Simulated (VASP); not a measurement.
# Diamond: volume and pressure dependence of the optical dielectric constant in LDA

Diamond serves as an optical window and as an anvil in high-pressure cells, where an optical path through it depends on how its refractive index changes under load. Compression packs the electrons more densely, which should raise the dielectric constant, but it also widens the gaps they must be excited across, which should lower it. The volume exponent of the susceptibility shows which effect wins:

n = d ln(ε∞ − 1) / d ln V

Here ε∞ is the electronic dielectric constant at frequencies far below the gap. Diamond has no infrared-active lattice mode in first order, so ε∞ also fixes its long-wave refractive index, n_r = √ε∞. Gaussian units are used in the derivation.

## Fixed polarisability

Let each primitive cell, of volume V, carry a polarisability α. The local field F_loc differs from the macroscopic field F because of the surrounding polarisation Π. Cut a sphere around an atom. The charge on its surface gives at the centre the field

2πΠ ∫₀^π cos²θ sin θ dθ = 4πΠ/3

The dipoles inside the sphere are taken as equal, parallel and point-like, and their fields cancel at the tetrahedral sites of diamond. With 4πΠ = (ε − 1)F,

F_loc = F + 4πΠ/3 = F(ε + 2)/3

Inserting this in Π = αF_loc/V gives the Clausius-Mossotti relation:

(ε − 1)/(ε + 2) = 4πα/(3V)

Its logarithmic differential is

dε [1/(ε − 1) − 1/(ε + 2)] = 3 dε / [(ε − 1)(ε + 2)] = d ln α − d ln V

Since d ln(ε − 1) = dε/(ε − 1),

n = [(ε + 2)/3] (d ln α/d ln V − 1)

For fixed α this becomes n_CM = −(ε + 2)/3. In a dilute gas, ε → 1 and n_CM → −1: the susceptibility simply follows the density.

## A single mean gap

The second picture starts from the absorptive part ε₂(ω), which obeys the Kramers-Kronig relation and the sum rule

ε∞ − 1 = (2/π) ∫₀^∞ ε₂(ω)/ω dω

∫₀^∞ ω ε₂(ω) dω = (π/2) ω_p², with ω_p² = 4πNe²/(mV)

N is the number of valence electrons per cell; the core is neglected. Now let all absorption sit at one energy Ē, so that ε₂ = A δ(ω − Ē/ħ). The sum rule gives A = πħω_p²/(2Ē), and the first integral becomes

ε∞ − 1 = 2Aħ/(πĒ) = (ħω_p/Ē)²

With N fixed, ω_p² ∝ 1/V, hence

n = −1 − 2 d ln Ē/d ln V

A further assumption fixes the gap exponent. Two equal bond orbitals coupled by a hopping integral t split into levels separated by 2t. If t scales as a kinetic energy, ħ²/(md²), with d the bond length, then Ē ∝ d⁻² ∝ V^(−2/3), and n = −1 + 4/3 = 1/3.

## The exponent near rest

| quantity | symbol | value | unit | origin |
| --- | --- | --- | --- | --- |
| volume ratio of the withheld run | V^*/V_0 | 1.06 | – | imposed in the run |

Rows near rest (computed: VASP 6.6.1, plane waves and PAW, LDA, density-functional perturbation theory with local fields, on cells relaxed at each volume):

| V/V₀ | ln(V/V₀) | P (GPa) | ε∞ | ln(ε∞ − 1) | gap on the mesh (eV) |
| --- | --- | --- | --- | --- | --- |
| 0.985 | −0.01511 | 7.305 | 5.7467 | 1.55745 | 4.204 |
| 1.000 | 0.00000 | 0.037 | 5.7675 | 1.56182 | 4.167 |
| 1.015 | 0.01489 | −6.747 | 5.7888 | 1.56628 | 4.130 |

The central difference between the outer rows gives

n = (1.56628 − 1.55745) / (0.01489 + 0.01511) = 0.294

The dielectric constant therefore rises on expansion. A fixed polarisability would require

n_CM = −(5.7675 + 2)/3 = −2.59

which has the wrong sign. To reproduce the rows, the polarisability must grow slightly faster than the volume:

d ln α/d ln V = 1 + 3 × 0.294/(5.7675 + 2) = 1.11

In the single-gap picture the same exponent means

d ln Ē/d ln V = −(0.294 + 1)/2 = −0.647

This is close to the −2/3 of the hopping rule. The square of the mean gap falls faster than the electron density thins out.

The fundamental gap, taken as the smallest gap on the k mesh, has the exponent

d ln E_g/d ln V = ln(4.130/4.204) / (0.01489 + 0.01511) = −0.59

Used in place of Ē, it would give n of only about 0.2. Diamond's fundamental gap is indirect, whereas ε∞ is set by strong direct transitions across the whole zone.

## The refractive index under pressure

The outer rows also give the bulk modulus:

B₀ = −(−6.747 − 7.305) / (0.01489 + 0.01511) = 468.4 GPa

From n_r = √ε, dε = n(ε − 1) d ln V and d ln V = −dP/B,

dn_r/dP = −n(ε − 1)/(2√ε B)

dn_r/dP = −0.294 × (5.7675 − 1) / (2 × √5.7675 × 468.4 GPa) = −6.23×10⁻⁴ GPa⁻¹

The computed index falls under hydrostatic pressure.

## Extrapolation to a stretched crystal

A further run at V/V₀ = 1.06, not used for the exponent, tests the three laws. For constant n, integration gives ε = 1 + (ε₀ − 1)(V/V₀)ⁿ. The fitted exponent yields

ε = 1 + (5.7675 − 1) × 1.060^0.294 = 5.850

a change from rest of 5.850 − 5.7675 = 0.0825.

For fixed polarisability, let y be the Clausius-Mossotti ratio at the new volume:

y = (5.7675 − 1) / (5.7675 + 2) / 1.060 = 0.5790

ε = (1 + 2y)/(1 − y) = (1 + 2 × 0.5790)/(1 − 0.5790) = 5.126

This is a fall of about 0.64. The hopping rule gives

ε = 1 + (5.7675 − 1) × 1.060^(1/3) = 5.861

a rise of 5.861 − 5.7675 = 0.0935.

| quantity | model | reference value | unit | model less reference |
| --- | --- | --- | --- | --- |
| ε∞ at V/V₀ = 1.06, fitted power law | 5.850 | 5.856 (a) | – | −0.0060 (−0.1 %) |
| ε∞ at V/V₀ = 1.06, fixed polarisability | 5.126 | 5.856 (a) | – | −0.730 (−12.5 %) |
| ε∞ at V/V₀ = 1.06, mean gap ∝ d⁻² | 5.861 | 5.856 (a) | – | +0.0050 (+0.1 %) |
| change of ε∞ from rest, fitted power law | 0.0825 | 0.0886 (a) | – | −0.0061 |

(a) Full calculation of the withheld run: VASP 6.6.1, plane waves and PAW, LDA, density-functional perturbation theory with local fields, on cells relaxed at each volume.

## What the comparison shows

The reference is a full calculation at the same LDA level, so it tests the volume laws and not the functional. The total ε∞ is a lenient measure, because it hardly moves: assuming no change at all would miss by less than 2 %. Judged by the change from rest, the fitted law falls short by about 7 %.

The rows themselves account for this shortfall. From the first row to the second, ln(ε∞ − 1) rises by about 0.0044; from the second to the third it rises by about 0.0045, over a slightly shorter step in ln V. The local exponent thus grows from about 0.29 to 0.30. Continued at that rate, its average between rest and V/V₀ = 1.06 would be about 0.02 above the fitted value, or roughly 7 %, which matches the miss in sign and size. Full calculations over a wider range of volumes confirm that n is not constant: the local exponent rises steadily, from about 0.26 in the compressed crystal to about 0.33 in the stretched one.

The hopping rule overshoots the change by between 5 and 6 %. Its exponent of 1/3 is too large near rest, and the growth of the true exponent brings it closer on the way to the stretched volume. Its near agreement there does not show that the mean gap follows d⁻² exactly.

Fixed polarisability fails in kind: it predicts a large fall where the full calculation finds a small rise. It suits molecules and closed shells that do not overlap, while diamond's valence electrons are shared in bonds whose response changes with their length.

The pressure coefficient is more delicate than the sign of n. Because n is the small remainder of two opposing terms, an error of 0.01 in the mean-gap exponent shifts n, and with it dn_r/dP, by about 7 %. LDA makes gaps too small; a volume-independent factor in Ē would drop out of n, but a volume-dependent error would not. The coefficient is also a slope at rest: under compression n decreases, as the rows indicate, and the bulk modulus increases, so the index should fall more slowly at higher pressure.

Measured cost of this study's runs, whether or not they are used above (VASP, C, 2 atoms, cutoff 600 eV), on shared hosts:

| run | level | k-mesh | hardware | runs | wall time |
| --- | --- | --- | --- | --- | --- |
| cell relaxation | LDA | 14×14×14 | 16 MPI ranks of Intel Xeon 6975P-C (Granite Rapids) | 2 | 1.6 to 2.6 s each |
| relaxation of atoms | LDA | 14×14×14 | 4 MPI ranks of Intel Xeon 6975P-C (Granite Rapids) | 8 | 1.8 to 2.8 s each |
| DFPT phonons and dielectric response | LDA | 11×11×11 | 4 MPI ranks of Intel Xeon 6975P-C (Granite Rapids) | 9 | 11 to 18 s each |
| SCF and bands | r2SCAN | 11×11×11 | 4 MPI ranks of Intel Xeon 6975P-C (Granite Rapids) | 8 | 4.6 to 7 s each |
| SCF and bands | HSE06 | 7×7×7 | 4 MPI ranks of Intel Xeon 6975P-C (Granite Rapids) | 9 | 37 to 58 s each |
| SCF | LDA | 7×7×7 | 4 MPI ranks of Intel Xeon 6975P-C (Granite Rapids) | 5 | 1 to 1.2 s each |
